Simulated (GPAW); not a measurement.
# SnO (honeycomb monolayer): G0W0 on several meshes in GPAW

Aim: the GW shift of SnO (honeycomb monolayer) against the k mesh.

Method: LDA and many-body steps on it, plane waves, in GPAW 26.7.0.

### 1. The structure

The cell holds 2 atoms: 1 Sn and 1 O. Cell: a = 3.227 Å, b = 3.227 Å, c = 11.400 Å, α = 90.0°, β = 90.0°, γ = 120.0°. Vacuum lies along c.

Structure file:

```xyz
2
Lattice="3.2274 0.0000 0.0000 -1.6137 2.7950 0.0000 0.0000 0.0000 11.4000" Properties=species:S:1:pos:R:3
Sn    0.0000    1.8634    5.1891
O     1.6137    0.9317    6.2111
```

The structure was relaxed with LDA. The runs that relaxed it are not among those shown.

### 2. Empty states on the mesh, 12×12×1 mesh, 177 bands

This step: GPAW 26.7.0; DFT, LDA, plane waves, PAW.

The sums over transitions need many empty states on a uniform mesh; this step solves for them.

The input, run.py:

```python
import json
import numpy as np
from gpaw.mpi import world
from gpaw import GPAW

calc = GPAW('gs.gpw').fixed_density(kpts={'size': (12, 12, 1), 'gamma': True},
    nbands=206,
    convergence={'bands': 177},
    txt='nscf.txt')
calc.write('full.gpw', mode='all')
res = {}
kpts = calc.get_ibz_k_points()
res['kpts'] = kpts
res['eigenvalues'] = [calc.get_eigenvalues(kpt=k) for k in range(len(kpts))]
res['n_electrons'] = calc.get_number_of_electrons()

if world.rank == 0:
    with open('result.json', 'w') as f:
        json.dump(res, f, default=lambda x: x.tolist())
```

Started as:

```console
mpirun -n 4 gpaw python run.py
```

Numbers of over 12 decimals in the logs are rounded to 6 here.

The log of the run:

```text
Diagonalizing LCAO Hamiltonian
Converting LCAO to pw mode
convergence criteria:
- Maximum integral of absolute [eigenst]ate change: 4e-08 eV^2 / valence electron
maximum number of iterations: 100

SCF iterations
|iter     |     time |      energy | eigst |  dens |
|iter:   1|  |             | +4.60 |       |
|iter:   2|  |             | +3.40 |       |
|iter:   3|  |             | +2.30 |       |
[...]
|iter:  13|  |             | -6.54 |       |
|iter:  14|  |             | -7.03 |       |
|iter:  15|  |             | -7.43c|       |
SCF steps: 15
  __  _  _
 | _ |_)|_||  |
 |__||  | ||/\| - 26.7.0

Input parameters:
  mode=PW(ecut=600.0),
  convergence={'bands': 177},
  gpts=array([20, 20, 70]),
  kpts=MonkhorstPack(size=(12, 12, 1), gamma=True),
  maxiter=100,
  nbands=206,
  occupations=Occupations(name='fermi-dirac', width=0.001, fixmagmom=False),
  parallel={},
  xc=XC(name='LDA')
# Writing to full.gpw (mode='all')
  [... matrices ...]

timing:  # [seconds]
  Total: 0.088  # ━━━━━━━━━━━━━━━━━━━━━━━━━━━━━━━━━━━━━━━━━━━━━━━━━━━━━━━━━━━
```

It took 1.9 min on 4 MPI ranks of Arm Neoverse V1, shared host; peak memory 1.1 GiB; 7.7 min of CPU time.

Numbers from this step:

- gap: 1.476 eV
- k of the valence top: 0.3333, 0.3333, 0
- k of the conduction bottom: 0.5, 0.5, 0
- least direct gap: 2.043 eV
- k points computed: 19
- lowest point of the top converged band, above the valence top: 78.1779 eV

On this mesh the gap is 1.476 eV.

### 3. 12×12×1

Now the one-shot GW correction: screening in the RPA, then the self-energy of the levels asked for.

This step: G0W0 on LDA, plane waves, PAW.

The input, run.py:

```python
import json
import numpy as np
from gpaw.mpi import world
from gpaw.response.g0w0 import G0W0

gw = G0W0('full.gpw',
    filename='gw',
    kpts=[0, 9, 18],
    bands=(8, 12),
    ecut=48,
    nbands=77,
    truncation='2D',
    integrate_gamma='sphere',
    q0_correction=True,
    frequencies={'type': 'nonlinear', 'domega0': 0.15, 'omega2': 15.0},
    eta=0.1,
    nblocksmax=True)
gw.calculate()
res = {mode: {k: v for k, v in r.items() if k != 'sigma_eskwn'}
       for mode, r in gw.all_results.items()}

if world.rank == 0:
    with open('result.json', 'w') as f:
        json.dump(res, f, default=lambda x: x.tolist())
```

Started as:

```console
mpirun -n 4 gpaw python run.py
```

The log of the run:

```text
Using integrator: PointIntegrator
NonLinearFrequencyDescriptor(from 0.000 to 67.346 eV, 158 points)
Nonperiodic BCs:  [False False  True]
Using integrator: PointIntegrator
NonLinearFrequencyDescriptor(from 0.000 to 67.346 eV, 158 points)
Nonperiodic BCs:  [False False  True]
Applying analytical 2D correction to W:
    Evaluating Gamma point contribution to W on a 11x11x1 grid
  ___  _ _ _
 |   || | | |
 | | || | | |
 |__ ||_____|
 |___|

BZ k-points: Symmetries present (total): 6

  [... matrices ...]
144 k-points: 12 x 12 x 1 Monkhorst-Pack grid + [1/24,1/24,0.000000]
19 k-points in the irreducible part of the Brillouin zone
       k-points in crystal coordinates                weights
   0:    -0.00000000   -0.00000000    0.00000000          1/144
   1:     0.08333333   -0.00000000    0.00000000          6/144
   2:     0.16666667   -0.08333333    0.00000000          6/144
   3:     0.16666667   -0.00000000    0.00000000          6/144
   4:     0.25000000   -0.08333333    0.00000000         12/144
   5:     0.25000000   -0.00000000    0.00000000          6/144
   6:     0.33333333   -0.16666667    0.00000000          6/144
   7:     0.33333333   -0.08333333    0.00000000         12/144
   8:     0.33333333   -0.00000000    0.00000000          6/144
   9:     0.33333333    0.33333333    0.00000000          2/144
          ...
  18:     0.50000000    0.50000000    0.00000000          3/144

Distributing spins, k-points and bands (1 x 3 x 4) over 1 process
Number of blocks: 4

Quasi particle states:
k-points (IBZ indices): [0, 9, 18]
Band range: (8, 12)
  [... matrices ...]
Computational parameters:
Plane wave cut-off: 48 eV
Number of bands: 77
Coulomb cutoff: 2D
Broadening: 0.1 eV

fxc modes: GW
Kernel: RPA
Using full-frequency real axis integration
Summing all q:

Calculating screened Coulomb potential
2D Coulomb truncation
NonLinearFrequencyDescriptor(from 0.000 to 67.346 eV, 158 points)
Removing empty qpoint cache files...

Calculating chi0 body with:
    Ground state adapter containing:
    Number of spins: 1
    Number of kpoints: 144
    Number of irreducible kpoints: 19
    Number of completely occupied states: 10
    Number of partially occupied states: 10
    Occupied states memory: 4.2724609375 M / cpu

    Linear response parametrization:
    q_c: [-2.0816681711721685e-17, -2.0816681711721685e-17, 0.0]
    Number of frequency points: 158
    Planewave cutoff: 48.0
    Number of bands: 77
    Number of planewaves: 67
    Broadening (eta): 0.1
    comm.size: 4
    kncomm.size: 1
    blockcomm.size: 4

    Memory estimate of potentially large arrays:
        chi0_wGG: 2.705620 M / cpu
Integrating chi0 body.

Symmetries of q_c:
    Direct symmetries (Uq -> q): 6
    Indirect symmetries (TUq -> q): 6
In total 12 allowed symmetries.

  [... matrices ...]
19 groups of equivalent kpoints. 86.805556% reduction.

Integral kind: spectral function
Integrating chi0 head and wings.

Symmetries of q_c:
    Direct symmetries (Uq -> q): 6
    Indirect symmetries (TUq -> q): 6
In total 12 allowed symmetries.

  [... matrices ...]
19 groups of equivalent kpoints. 86.805556% reduction.

Integral kind: spectral function wings

Calculating chi0 body with:
    Ground state adapter containing:
    Number of spins: 1
    Number of kpoints: 144
    Number of irreducible kpoints: 19
    Number of completely occupied states: 10
    Number of partially occupied states: 10
[... the further q-points ...]

Results:
f:      Occupation numbers
eps:     KS-eigenvalues [eV]
vxc:     KS vxc [eV]
exx:     Exact exchange [eV]
sigma:   Self-energies [eV]
dsigma:  Self-energy derivatives
Z:       Renormalization factors
qp:      QP-energies [eV]

k-point 0 (0): (-0.000, -0.000, 0.000)                GW
band       f     eps     vxc     exx   sigma  dsigma       Z      qp
                                                                   GW
   8   1.000  -4.907 -21.064 -25.748   4.437  -0.471   0.680  -5.075
   9   1.000  -3.806 -17.593 -22.013   3.920  -0.520   0.658  -4.136
  10   0.000  -0.458 -11.437  -7.220  -2.734  -0.288   0.776   0.694
  11   0.000   3.251  -3.472  -1.614  -1.508  -0.192   0.839   3.544

k-point 1 (9): (0.333, 0.333, 0.000)                GW
band       f     eps     vxc     exx   sigma  dsigma       Z      qp
                                                                   GW
   8   1.000  -5.520 -18.810 -24.321   4.986  -0.518   0.659  -5.866
   9   1.000  -2.119 -16.275 -17.679   1.314  -0.364   0.733  -2.185
[...]
k-point 2 (18): (0.500, 0.500, 0.000)                GW
band       f     eps     vxc     exx   sigma  dsigma       Z      qp
                                                                   GW
[...]
9   1.000  -2.685 -15.845 -17.825   1.737  -0.411   0.709  -2.857
  10   0.000  -0.643 -14.657 -11.396  -1.694  -0.344   0.744   0.523
  11   0.000   3.677 -13.822  -8.339  -3.376  -0.363   0.734   5.223
```

Run time: 3.6 min. Hardware: 4 MPI ranks; peak memory 2.4 GiB.

This step gave:

| Quantity | Value |
| --- | --- |
| G0W0 gap on the points computed | 2.708 eV |
| least direct G0W0 gap on the computed points | 3.380 eV |
| Z at the valence top | 0.7334 |
| Z at the conduction bottom | 0.7439 |
| starting gap on the mesh | 1.476 eV |
| k of the valence top | 0.3333, 0.3333, 0 |
| k of the conduction bottom | 0.5, 0.5, 0 |

The gap on the mesh goes from 1.48 eV to 2.71 eV, a correction of +1.23 eV.

### 4. Empty states on the mesh, 9×9×1 mesh, 87 bands

This step: DFT, LDA, plane waves, PAW.

The input, run.py:

```python
import json
import numpy as np
from gpaw.mpi import world
from gpaw import GPAW

calc = GPAW('gs.gpw').fixed_density(kpts={'size': (9, 9, 1), 'gamma': True},
    nbands=101,
    convergence={'bands': 87},
    txt='nscf.txt')
calc.write('full.gpw', mode='all')
res = {}
kpts = calc.get_ibz_k_points()
res['kpts'] = kpts
res['eigenvalues'] = [calc.get_eigenvalues(kpt=k) for k in range(len(kpts))]
res['n_electrons'] = calc.get_number_of_electrons()

if world.rank == 0:
    with open('result.json', 'w') as f:
        json.dump(res, f, default=lambda x: x.tolist())
```

Started as:

```console
mpirun -n 4 gpaw python run.py
```

The log of the run:

```text
Diagonalizing LCAO Hamiltonian
Converting LCAO to pw mode
convergence criteria:
- Maximum integral of absolute [eigenst]ate change: 4e-08 eV^2 / valence electron
maximum number of iterations: 100

SCF iterations
|iter     |     time |      energy | eigst |  dens |
|iter:   1|  |             | +4.19 |       |
|iter:   2|  |             | +2.89 |       |
|iter:   3|  |             | +1.74 |       |
[...]
|iter:  12|  |             | -6.52 |       |
|iter:  13|  |             | -7.21 |       |
|iter:  14|  |             | -7.82c|       |
SCF steps: 14
  __  _  _
 | _ |_)|_||  |
 |__||  | ||/\| - 26.7.0

Input parameters:
  mode=PW(ecut=600.0),
  convergence={'bands': 87},
  gpts=array([20, 20, 70]),
  kpts=MonkhorstPack(size=(9, 9, 1), gamma=True),
  maxiter=100,
  nbands=101,
  occupations=Occupations(name='fermi-dirac', width=0.001, fixmagmom=False),
  parallel={},
  xc=XC(name='LDA')
# Writing to full.gpw (mode='all')
  [... matrices ...]

timing:  # [seconds]
  Total: 0.070  # ━━━━━━━━━━━━━━━━━━━━━━━━━━━━━━━━━━━━━━━━━━━━━━━━━━━━━━━━━━━
```

It took 28 s on 4 MPI ranks; peak memory 0.88 GiB.

This step gave:

* gap: 1.661 eV
* k of the valence top: 0.3333, 0.3333, 0
* k of the conduction bottom: 0, 0, 0
* least direct gap: 2.181 eV
* k points computed: 12
* lowest point of the top converged band, above the valence top: 47.16 eV

On this mesh the gap is 1.661 eV.

### 5. 9×9×1

This step: G0W0 on LDA, plane waves, PAW.

The input, run.py:

```python
import json
import numpy as np
from gpaw.mpi import world
from gpaw.response.g0w0 import G0W0

gw = G0W0('full.gpw',
    filename='gw',
    kpts=[0, 6, 11],
    bands=(8, 12),
    ecut=48,
    nbands=77,
    truncation='2D',
    integrate_gamma='sphere',
    q0_correction=True,
    frequencies={'type': 'nonlinear', 'domega0': 0.15, 'omega2': 15.0},
    eta=0.1,
    nblocksmax=True)
gw.calculate()
res = {mode: {k: v for k, v in r.items() if k != 'sigma_eskwn'}
       for mode, r in gw.all_results.items()}

if world.rank == 0:
    with open('result.json', 'w') as f:
        json.dump(res, f, default=lambda x: x.tolist())
```

Started as:

```console
mpirun -n 4 gpaw python run.py
```

The log of the run:

```text
Using integrator: PointIntegrator
NonLinearFrequencyDescriptor(from 0.000 to 67.346 eV, 158 points)
Nonperiodic BCs:  [False False  True]
Using integrator: PointIntegrator
NonLinearFrequencyDescriptor(from 0.000 to 67.346 eV, 158 points)
Nonperiodic BCs:  [False False  True]
Applying analytical 2D correction to W:
    Evaluating Gamma point contribution to W on a 15x15x1 grid
  ___  _ _ _
 |   || | | |
 | | || | | |
 |__ ||_____|
 |___|

BZ k-points: Symmetries present (total): 6

  [... matrices ...]
81 k-points: 9 x 9 x 1 Monkhorst-Pack grid
12 k-points in the irreducible part of the Brillouin zone
       k-points in crystal coordinates                weights
   0:     0.00000000    0.00000000    0.00000000          1/81
   1:     0.11111111    0.00000000    0.00000000          6/81
   2:     0.22222222   -0.11111111    0.00000000          6/81
[...]
9:     0.44444444    0.00000000    0.00000000          6/81
          ...
  11:     0.44444444    0.44444444    0.00000000          6/81

Distributing spins, k-points and bands (1 x 3 x 4) over 1 process
Number of blocks: 4

Quasi particle states:
k-points (IBZ indices): [0, 6, 11]
Band range: (8, 12)
  [... matrices ...]
Computational parameters:
Plane wave cut-off: 48 eV
Number of bands: 77
Coulomb cutoff: 2D
Broadening: 0.1 eV

fxc modes: GW
Kernel: RPA
Using full-frequency real axis integration
Summing all q:

Calculating screened Coulomb potential
2D Coulomb truncation
NonLinearFrequencyDescriptor(from 0.000 to 67.346 eV, 158 points)
Removing empty qpoint cache files...

Calculating chi0 body with:
    Ground state adapter containing:
    Number of spins: 1
    Number of kpoints: 81
    Number of irreducible kpoints: 12
    Number of completely occupied states: 10
[...]
Memory estimate of potentially large arrays:
        chi0_wGG: 2.705620 M / cpu
Integrating chi0 body.

Symmetries of q_c:
    Direct symmetries (Uq -> q): 6
    Indirect symmetries (TUq -> q): 6
In total 12 allowed symmetries.

  [... matrices ...]
12 groups of equivalent kpoints. 85.185185% reduction.

Integral kind: spectral function
Integrating chi0 head and wings.

Symmetries of q_c:
    Direct symmetries (Uq -> q): 6
    Indirect symmetries (TUq -> q): 6
In total 12 allowed symmetries.

  [... matrices ...]
12 groups of equivalent kpoints. 85.185185% reduction.

Integral kind: spectral function wings

Calculating chi0 body with:
    Ground state adapter containing:
    Number of spins: 1
    Number of kpoints: 81
    Number of irreducible kpoints: 12
    Number of completely occupied states: 10
    Number of partially occupied states: 10
    Occupied states memory: 4.2724609375 M / cpu

[... the further q-points ...]

Results:
f:      Occupation numbers
eps:     KS-eigenvalues [eV]
vxc:     KS vxc [eV]
exx:     Exact exchange [eV]
sigma:   Self-energies [eV]
dsigma:  Self-energy derivatives
Z:       Renormalization factors
qp:      QP-energies [eV]

k-point 0 (0): (0.000, 0.000, 0.000)                GW
band       f     eps     vxc     exx   sigma  dsigma       Z      qp
                                                                   GW
   8   1.000  -4.907 -21.064 -25.748   4.412  -0.469   0.681  -5.093
   9   1.000  -3.806 -17.593 -22.013   3.897  -0.521   0.658  -4.151
  10   0.000  -0.458 -11.437  -7.220  -2.713  -0.296   0.772   0.704
[...]
k-point 1 (6): (0.333, 0.333, 0.000)                GW
band       f     eps     vxc     exx   sigma  dsigma       Z      qp
                                                                   GW
[...]
k-point 2 (11): (0.444, 0.444, 0.000)                GW
band       f     eps     vxc     exx   sigma  dsigma       Z      qp
                                                                   GW
[...]
10   0.000  -0.392 -14.900 -11.553  -1.716  -0.352   0.739   0.814
  11   0.000   3.791 -14.325  -8.770  -3.387  -0.354   0.738   5.392
```

The job ended after 81 s (4 MPI ranks; peak memory 1.9 GiB; 5.4 min of CPU time).

Numbers from this step:

```
G0W0 gap on the points computed              : 2.907 eV
least direct G0W0 gap on the computed points : 3.565 eV
Z at the valence top                         : 0.7329
Z at the conduction bottom                   : 0.7718
starting gap on the mesh                     : 1.661 eV
k of the valence top                         : 0.3333, 0.3333, 0
k of the conduction bottom                   : 0, 0, 0
```

Against G0W0 in GPAW (12×12×1 mesh, 77 bands, screening to 48 eV, full frequency, Hilbert transform), the gap moves by +0.199 eV.

### 6. Side by side

Times are wall times on 4 MPI ranks of Arm Neoverse V1, shared host, good to a factor of about two.

| run | mesh | bands | screening cutoff (eV) | DFT gap (eV) | gap on the mesh (eV) | direct (eV) | time |
| --- | --- | --- | --- | --- | --- | --- | --- |
| 12×12×1 | 12×12×1 | 77 | 48 | 1.476 | 2.708 | 3.380 | 3.6 min |
| 9×9×1 | 9×9×1 | 77 | 48 | 1.661 | 2.907 | 3.565 | 81 s |

### 7. Results

| Quantity | Value |
| --- | --- |
| 12×12×1 | 2.708 eV |
| 9×9×1 | 2.907 eV |
| known limits | not at the basis limit; no spin-orbit coupling |

9×9×1: +0.199 eV against 12×12×1, +0.185 eV of it in the start. Bands and cutoff are finite, so the gap is not at the basis limit. The miss can reach some tenths of an eV and take either sign; the mesh is an error of its own. These stock PAW sets were not made for GW. In the G0W0 runs levels were corrected at 3 k points alone, so a gap called «on the mesh» is the least over those, and an edge elsewhere would be missed. The many-body steps are scalar-relativistic: spin-orbit coupling is not in them.

[Paths, hosts, dates, memory and timing lines, banners, echoed tables and standing remarks are left out of the program output.]

[Logs are printed without paths, hosts, clocks, repeated set-up lines and the standing remarks that a program may print on its own settings, such as how far it seeks lower states.]

[Runs of the session that timed out or met a known fault of the program may be left out.]

[Hosts, paths, dates, database ids (printed as entryN), source tags and the programs' standing remarks are cut or masked in the printed files.]
